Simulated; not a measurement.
# Mo(100) with 4 thermally displaced layers, 2x2: scattering by thermal displacements

How much do lattice vibrations at 80 K scatter the electrons of Mo? Layers with random displacements are laid between perfect leads, and the resistance is followed against their length.

Program: an electronic-structure code. Level of theory: plane-wave DFT, PBE, PAW files; ballistic transport by layer matching (Landauer), zero bias; PAW set soft_1. Results are calculated unless marked as measured.

### 1. Set-up

The cell holds 56 atoms: 56 Mo. Its edges and angles: a = 6.294 Å, b = 6.294 Å, c = 22.029 Å, α = 90.0°, β = 90.0°, γ = 90.0°. It derives from Mo. Regions: lead, 40 atoms (40 Mo); scattering region, 16 atoms (16 Mo). The structure is stacked along c, and the current runs across the ab planes.

### 2. With 4 displaced layers

Each atom of 4 layers is moved at random, by amounts drawn from a normal law 0.0319 Å wide in each direction from the Debye model (450 K) at 80 K. The layers about the cell's end stay perfect and serve as the lead. Disorder leaves little or no symmetry, which makes such runs dear. Energies from -0.05 to 0.05 eV in steps of 0.05 eV are too few for the program's thermal sum, so it prints no conductance; for a metal the transmission near the Fermi level serves, at a fraction of the cost.

Input file input.yaml:

```yaml
crystal:
  lattice:
    - [6.294, 0.0, 0.0]
    - [0.0, 6.294, 0.0]
    - [0.0, 0.0, 22.029]
  atoms:
    - { symbol: Mo, position: [0.0, 0.0, 0.0357142857] }
    - { symbol: Mo, position: [0.0, 0.5, 0.0357142857] }
    - { symbol: Mo, position: [0.5, 0.0, 0.0357142857] }
    - { symbol: Mo, position: [0.5, 0.5, 0.0357142857] }
    - { symbol: Mo, position: [0.25, 0.25, 0.1071428571] }
    - { symbol: Mo, position: [0.25, 0.75, 0.1071428571] }
    - { symbol: Mo, position: [0.75, 0.25, 0.1071428571] }
    - { symbol: Mo, position: [0.75, 0.75, 0.1071428571] }
    - { symbol: Mo, position: [0.0, 0.0, 0.1785714286] }
    - { symbol: Mo, position: [0.0, 0.5, 0.1785714286] }
    - { symbol: Mo, position: [0.5, 0.0, 0.1785714286] }
    - { symbol: Mo, position: [0.5, 0.5, 0.1785714286] }
    - { symbol: Mo, position: [0.25, 0.25, 0.25] }
    - { symbol: Mo, position: [0.25, 0.75, 0.25] }
    - { symbol: Mo, position: [0.75, 0.25, 0.25] }
    - { symbol: Mo, position: [0.75, 0.75, 0.25] }
    - { symbol: Mo, position: [0.0, 0.0, 0.3214285714] }
    - { symbol: Mo, position: [0.0, 0.5, 0.3214285714] }
    - { symbol: Mo, position: [0.5, 0.0, 0.3214285714] }
    - { symbol: Mo, position: [0.5, 0.5, 0.3214285714] }
    - { symbol: Mo, position: [0.2506365098, 0.2493312186, 0.3937834693] }
    - { symbol: Mo, position: [0.2505310573, 0.7472881715, 0.3933801647] }
    - { symbol: Mo, position: [0.7566015058, 0.2547946014, 0.3918392392] }
    - { symbol: Mo, position: [0.7435937984, 0.7468446704, 0.392916918] }
    - { symbol: Mo, position: [0.9882295218, 0.9988923663, 0.4624835916] }
    - { symbol: Mo, position: [0.9962928934, 0.4972446866, 0.4638282083] }
    - { symbol: Mo, position: [0.5020838813, 0.0052777284, 0.4640997979] }
    - { symbol: Mo, position: [0.5069177272, 0.4966324491, 0.4647941489] }
    - { symbol: Mo, position: [0.2545738217, 0.2504759377, 0.5346388662] }
    - { symbol: Mo, position: [0.2453337613, 0.7476827611, 0.5360327825] }
    - { symbol: Mo, position: [0.7448888036, 0.2489410478, 0.5354839779] }
    - { symbol: Mo, position: [0.7527380331, 0.7510867127, 0.5362283074] }
    - { symbol: Mo, position: [0.9966899899, 0.9993438304, 0.6082768226] }
    - { symbol: Mo, position: [0.0075605016, 0.4936259754, 0.6093326416] }
    - { symbol: Mo, position: [0.5068135001, 0.0039553923, 0.6075253736] }
    - { symbol: Mo, position: [0.4984107644, 0.5073812359, 0.6099782332] }
    - { symbol: Mo, position: [0.25, 0.25, 0.6785714286] }
    - { symbol: Mo, position: [0.25, 0.75, 0.6785714286] }
    - { symbol: Mo, position: [0.75, 0.25, 0.6785714286] }
    - { symbol: Mo, position: [0.75, 0.75, 0.6785714286] }
    - { symbol: Mo, position: [0.0, 0.0, 0.75] }
    - { symbol: Mo, position: [0.0, 0.5, 0.75] }
    - { symbol: Mo, position: [0.5, 0.0, 0.75] }
    - { symbol: Mo, position: [0.5, 0.5, 0.75] }
    - { symbol: Mo, position: [0.25, 0.25, 0.8214285714] }
    - { symbol: Mo, position: [0.25, 0.75, 0.8214285714] }
    - { symbol: Mo, position: [0.75, 0.25, 0.8214285714] }
    - { symbol: Mo, position: [0.75, 0.75, 0.8214285714] }
    - { symbol: Mo, position: [0.0, 0.0, 0.8928571429] }
    - { symbol: Mo, position: [0.0, 0.5, 0.8928571429] }
    - { symbol: Mo, position: [0.5, 0.0, 0.8928571429] }
    - { symbol: Mo, position: [0.5, 0.5, 0.8928571429] }
    - { symbol: Mo, position: [0.25, 0.25, 0.9642857143] }
    - { symbol: Mo, position: [0.25, 0.75, 0.9642857143] }
    - { symbol: Mo, position: [0.75, 0.25, 0.9642857143] }
    - { symbol: Mo, position: [0.75, 0.75, 0.9642857143] }
kpoints:
  mp_grid: { grid: [4, 4, 1] }
hamiltonian:
  xc: pbe
  pseudopotentials: { kind: paw, paw: { folder: soft_1 } }
scf:
  occupations: { method: fermi_dirac, width: 0.1 }
output:
  transmission: { leads: [[0, 4]], kmesh: [8, 8], e_range: [-0.05, 0.05], de: 0.05 }
  write_potential: true
  write_density: true
  volumetric_format: npy
  elf: true
```

Started as:

```sh
$ dft run input.yaml --threads 8 --pin off --max-ram 15360MiB --backend cpu --events-out ev --progress --plain --runs-dir out
```

Numbers of over 12 decimals in the logs are rounded to 6 here.

Output:

```text
Engine: dft, aarch64-unknown-linux-gnu
Pseudopotentials: kind: paw
Pseudopotential: Mo, paw, valence charge 14, recommended cutoff 420 eV (normal), soft_1/Mo.paw
Functional definition: PBE
  parameter kappa = 0.804
  parameter beta = 0.066725
  exchange = pbe_x(kappa = kappa, mu = beta*pi^2/3)
  correlation = pbe_c(beta = beta)
Crystal: 56 atoms, lattice volume = 872.666 Å³
Basis set: ecut = 420 eV, 17109 PW (Γ)
Bands: 471, of which v1, the nominal top of the filled ones, is band 392 counted from 1 (391 counted from 0)
Symmetry: 1 space group operations
Space group: P1 (ITA 1), of the structure as read, at distance tolerance 9.6e-5 Å
k-points: 10 of 16 (time reversal used)
Non-local potential: Mo, projectors of the file, l = 0: 3, l = 1: 2, l = 2: 2, l = 3: 1
PAW form: soft (Blöchl's): semilocal exchange-correlation on the pseudo side does not see the compensation charge
PAW one-centre angular grid: Mo, 590 points (default); XC on 64 Gauss nodes
Initial density: superposition of atomic densities (chi_scale 0.1, normalization cell)
Initial wavefunctions: pseudopotential atomic-orbital guess
Functional: x = pbe(κ = 0.804, μ = 0.219515), c = pbe(β = 0.066725)
SCF iter   1: F=—  HF=-277573.573209 eV  |F-HF|=—  |Δ(HF+E_count)|=         —  Δρ=1.06e-1  dr2=9.89e1  ethr=3.10e-3  ⟨swp⟩=4.2  Hψ=16858  notcnv=0
preconditioner: auto → Kerker (q_TF=auto, 2.680 Å⁻¹)  [metal: Δε(μ)=0.005 eV  Ē_g=4.670 eV  σ=0.100 eV  W_gap=0.01  n_scr=286 (ndim 8)  ℏωp=23.0 eV  f_vac=0.000  D(μ)=36.78/eV (n_scr^D=302)]
SCF iter   2: F=—  HF=-277548.030567 eV  |F-HF|=—  |Δ(HF+E_count)|=    2.55e1  Δρ=5.92e-2  dr2=2.87e1  ethr=3.10e-3  ⟨swp⟩=2.0  Hψ=9329  notcnv=0
SCF iter   3: F=—  HF=-277539.016139 eV  |F-HF|=—  |Δ(HF+E_count)|=    9.01e0  Δρ=8.00e-3  dr2=2.20e-1  ethr=3.10e-3  ⟨swp⟩=2.2  Hψ=8600  notcnv=0
SCF iter   4: F=—  HF=-277539.073262 eV  |F-HF|=—  |Δ(HF+E_count)|=   5.71e-2  Δρ=9.17e-4  dr2=6.10e-3  ethr=2.81e-5  ⟨swp⟩=2.9  Hψ=8797  notcnv=0
SCF iter   5: F=—  HF=-277539.073575 eV  |F-HF|=—  |Δ(HF+E_count)|=   3.12e-4  Δρ=1.56e-4  dr2=8.40e-5  ethr=7.78e-7  ⟨swp⟩=2.0  Hψ=8017  notcnv=0
SCF iter   6: F=—  HF=-277539.072621 eV  |F-HF|=—  |Δ(HF+E_count)|=   9.54e-4  Δρ=2.59e-5  dr2=3.95e-6  ethr=1.07e-8  ⟨swp⟩=2.1  Hψ=8780  notcnv=0
SCF iter   7: F=—  HF=-277539.072621 eV  |F-HF|=—  |Δ(HF+E_count)|=   1.93e-7  Δρ=3.95e-6  dr2=1.88e-7  ethr=5.04e-10  ⟨swp⟩=3.0  Hψ=9041  notcnv=0
SCF iter   8: F=-277539.072621 eV  HF=-277539.072621 eV  |F-HF|=1.37e-8  |Δ(HF+E_count)|=   1.46e-9  Δρ=7.80e-7  dr2=1.67e-8  ethr=1.28e-11  ⟨swp⟩=6.4  Hψ=10755  notcnv=0
SCF 1 converged in 8 iterations: F = -277539.072621 eV  dr2 = 1.67e-8
  greatest PAW one-centre occupation: 0.999 electrons in one spin orbital (limit 2), on the Mo atom at site 22 (counted from 0), in its partial waves of l = 0
transmission: 144 of 1428 steps passed
transmission: 288 of 1428 steps passed
[...]
transmission: 1428 of 1428 steps passed
SCF converged after 8 iterations
Free energy (F): -277539.072621 eV
Harris-Foulkes:  -277539.072621 eV  (|F-HF|=1.37e-8)
Internal energy: -277537.638280 eV  (E = F + TS)
E sigma→0 (E₀):  -277538.355451 eV
Entropy (-TS):   -1.434340 eV (-25.613 meV/atom)
Fermi energy:    21.186414 eV
--- Per-component energies (eV) ---
  E_band       = -3032.264184
  E_kinetic    = 23664.337459
  E_local      = -43039.930242  (includes V_loc(G=0)·N_el)
  E_nonlocal   = 8292.911799
  E_hartree    = 14659.543820
  E_xc         = -9881.674507
  E_vxc        = -12321.076227  (∫ρ·V_xc dr)
  E_paw        = -179861.978458  (= ΣΔE_a)
  E_vpaw       = -8947.592815  (= ΣTr[D̂ρ^β])
  E_aug_tail   = 0.002637  (compensation charges beyond the density's cutoff)
  E_ewald      = -91370.850788
  E_smearing   = -1.434340  (= −TS)
  E_closure    = -0.000000  (closes the sum)
  Σ components = -277539.072621   (vs F -277539.072621, Δ=0.00e0)
--- Band table (eV; the first three rows and the last of 10) ---
  k-point 0: bands = [... 388 lower, 21.1367, 21.1510, 21.1703, 21.1766, 21.1922, 21.1967, 21.2134, 21.2267, ... 75 higher]
  k-point 1: bands = [... 388 lower, 21.1777, 21.1891, 21.1917, 21.2580, 21.2674, 21.2864, 21.2988, 21.3086, ... 75 higher]
  k-point 2: bands = [... 388 lower, 21.2058, 21.2209, 21.2653, 21.2823, 21.3005, 21.3060, 21.3360, 21.3547, ... 75 higher]
  k-point 9: bands = [... 388 lower, 20.3643, 20.3680, 20.3980, 20.4056, 21.4480, 21.4557, 21.4629, 21.4841, ... 75 higher]
--- Transmission ---
  basis      : 349 plane waves across, 42 finite elements along
  points     : 34, standing for a mesh of 8 x 8
  energies   : 3 from -0.050000 to 0.050000 eV about the Fermi level, 0.050000 eV apart; the leads are filled to 0.000000 eV, and channels, transmission and decay are at 0.000000 eV
  crystal 0  : Mo4, at the sites [0, 4], period 1.5735 Å, over 15.73 Å; its Hamiltonian steps by up to 1.6 meV
    offset         : up to 0.0000 Å between an atom of the period and one for which it stands
    channels       : 6.781250e0 a spin
    conductance    : none, the energies end too early or step too widely for 300 K: set another output.transmission.e_range or a lower de, or, where they end at an eighth of basis.ecutwfc, a higher one
    slowest decay  : 0.0511 /Å at (0.5000, 0.3750)
  junction   : crystal 0 to crystal 0, 0.70 to 21.15 Å
    transmission   : 6.518194e0 a spin
    conductance    : none, the energies end too early or step too widely for 300 K: set another output.transmission.e_range or a lower de, or, where they end at an eighth of basis.ecutwfc, a higher one
```

Elapsed: 16 min, on 8 threads of Arm Neoverse N1, shared host; peak memory 9.1 GiB.

In the SCF lines HF is the Harris–Foulkes energy and dr2 the Hartree energy of the density residual, in eV; the loop may stop once dr2 is under the threshold and the program's other checks hold. Hψ counts applications of the Hamiltonian.

This step gave:

```yaml
free_energy: -277539.0726 eV
energy_at_zero_smearing: -277538.3555 eV
fermi_energy: 21.19 eV
cell_area: 39.61 Å²
transmission_per_spin_nearest_the_fermi_level: 6.518
open_channels_per_spin_nearest_the_fermi_level: 6.781
step_of_the_lead_s_potential: 1.6 meV
```

Per spin. Transmission, zone mean against energy, zero at the Fermi level:

```
energy (eV)  transmission, zone mean
    -0.0500                     6.34
     0.0000                     6.52
     0.0500                     6.59
```

Per spin. Table of open channels, zone mean, lead by energy, zero at the Fermi level:

```
energy (eV)  open channels, zone mean, lead
    -0.0500                            6.59
     0.0000                            6.78
     0.0500                            6.84
```

Transmission over k1 and k2. At 0.0000 eV from the Fermi level.

Ten even steps from '_' (0.0) to '@' (14.1):
```
____..--==--..__
::..==%%@@%%==..
::--%%@@@@@@##--
::==@@@@@@@@@@==
::--##@@@@@@%%--
::..==%%@@%%==..
____..--==--..__
____::::::::::__
```
Columns: k1 (b1) from -0.5 to 0.375; rows upwards: k2 (b2) from -0.5 to 0.375.

Open channels over k1 and k2. At 0.0000 eV from the Fermi level.

Ten even steps from '0' (0.0) to '9' (15.0):
```
00134310
21489841
23899983
24999994
23899983
21489841
00134310
00222220
```
Columns: k1 (b1) from -0.5 to 0.375; rows upwards: k2 (b2) from -0.5 to 0.375.

Valence density in the ca plane at fractional y = 0.000, with atoms of Mo within 0.2 Å of it. It is the smooth field of the valence electrons, not physical close to the nuclei.

Values in e/Å³, 9 rows by 16 columns, each cell a mean:
```
2.5 3.1 0.3 1.8 3.8 0.4 1.4 4.7 0.6 0.6 4.4 1.2 0.4 3.9 1.7 0.3
0.4 0.4 0.3 0.3 0.5 0.3 0.4 0.6 0.3 0.3 0.5 0.3 0.3 0.5 0.3 0.3
0.3 0.3 0.3 0.3 0.3 0.3 0.3 0.3 0.3 0.3 0.4 0.3 0.3 0.3 0.3 0.3
1.9 2.3 0.3 1.3 2.8 0.3 0.9 3.2 0.5 0.5 3.4 0.9 0.4 2.8 1.3 0.3
3.7 4.5 0.3 2.6 5.5 0.4 1.6 6.1 0.8 0.8 6.0 1.5 0.5 5.5 2.5 0.3
1.1 1.3 0.3 0.8 1.6 0.3 0.5 1.6 0.4 0.4 1.5 0.5 0.3 1.6 0.8 0.3
0.3 0.3 0.3 0.3 0.3 0.3 0.3 0.3 0.2 0.2 0.2 0.3 0.3 0.3 0.3 0.3
0.7 0.8 0.3 0.5 0.9 0.3 0.4 0.7 0.3 0.3 0.9 0.4 0.3 0.9 0.5 0.3
3.3 4.1 0.3 2.3 4.9 0.4 1.5 5.0 0.6 0.7 5.4 1.4 0.4 5.0 2.2 0.3
```
Columns run along c (16.0 Å, from fractional 0.14 to 0.86 of the cell), rows up along a (6.3 Å). Atoms in or near the plane, at fractional coordinates: Mo at (0.18, 0.00), Mo at (0.18, 0.50), Mo at (0.32, 0.00), Mo at (0.32, 0.50), Mo at (0.46, 0.99), Mo at (0.46, 0.50), Mo at (0.61, 0.00), Mo at (0.61, 0.51), Mo at (0.75, 0.00), Mo at (0.75, 0.50).

Electrostatic potential energy in the ca plane at fractional y = 0.000, with atoms of Mo within 0.2 Å of it. With pseudopotentials it is smooth inside the atoms' cores, unlike the true potential.

Ten even steps from '0' (-56 eV) to '9' (22 eV), each cell a mean:
```
72003799962014899730016999730026999620047998
86446899985347999863247999964358999853469999
98889999998889999987789999998789999988899999
99999999999999999999999999999999999999999999
99999999999999999999999999999999999999999999
98889999998789999998789999987789999988899999
85346899985347999974357999863358999853469999
72003799951014899841015999730026999620037998
62002799851003899840015899730026999610037998
74124899973125899852137999852247999741258999
97668999987668999986679999986689999976689999
99999999999999999999999999999999999999999999
99999999999999999999999999999999999999999999
99999999999999999999999999999999999999999999
97667999987568999987679999986679999976689999
74124899963125899863247999852247999731258999
62002799851003899730016999730016999610037998
```
Columns run along c (16.0 Å, from fractional 0.14 to 0.86 of the cell; values clipped at the 3rd and 97th percentile), rows up along a (6.3 Å). Atoms in or near the plane, at fractional coordinates: Mo at (0.18, 0.00), Mo at (0.18, 0.50), Mo at (0.32, 0.00), Mo at (0.32, 0.50), Mo at (0.46, 0.99), Mo at (0.46, 0.50), Mo at (0.61, 0.00), Mo at (0.61, 0.51), Mo at (0.75, 0.00), Mo at (0.75, 0.50).

ELF in the ca plane at fractional y = 0.000, with atoms of Mo within 0.2 Å of it. It is the smooth field of the valence electrons, not physical close to the nuclei.

Ten even steps from '0' (0.17) to '9' (0.70), each cell a mean:
```
29888113049797022178794031188893030398981230
15774135226773144158872253147862252257741452
21001345421001355311112454311112454210013554
53224544453224544542125444542235444532245445
53224544443124544542135444542135444532245445
21011345421011355311112454311112454210113554
15775135226773144137872243158862252267741442
29888113049797022079794031188793030398981230
39669112059587012078595021197693030495781120
28997124139995133159993142169972241289961341
12332245312331255213321354212222453123322453
42002444431013444431013444420024444420024444
54334543454235544553345434543345434543355435
42002444431012444431014444420024444310024444
12332245313432255212221354223322453124322453
28997124139995133159982142179982141289961241
39669112059487021188694021187693030495781120
```
Columns run along c (16.0 Å, from fractional 0.14 to 0.86 of the cell), rows up along a (6.3 Å). Atoms in or near the plane, at fractional coordinates: Mo at (0.18, 0.00), Mo at (0.18, 0.50), Mo at (0.32, 0.00), Mo at (0.32, 0.50), Mo at (0.46, 0.99), Mo at (0.46, 0.50), Mo at (0.61, 0.00), Mo at (0.61, 0.51), Mo at (0.75, 0.00), Mo at (0.75, 0.50).

Over the solved energies the transmission per spin lies between 6.34 and 6.59, out of 6.74 channels of the lead on average (up to 6.84).

(Continued in part 2 of 2.)

[Logs are printed without paths, hosts, clocks, repeated set-up lines and the standing remarks that a program may print on its own settings, such as how far it seeks lower states.]

[Hosts, paths, dates, database ids (printed as entryN), source tags and the programs' standing remarks are cut or masked in the printed files.]
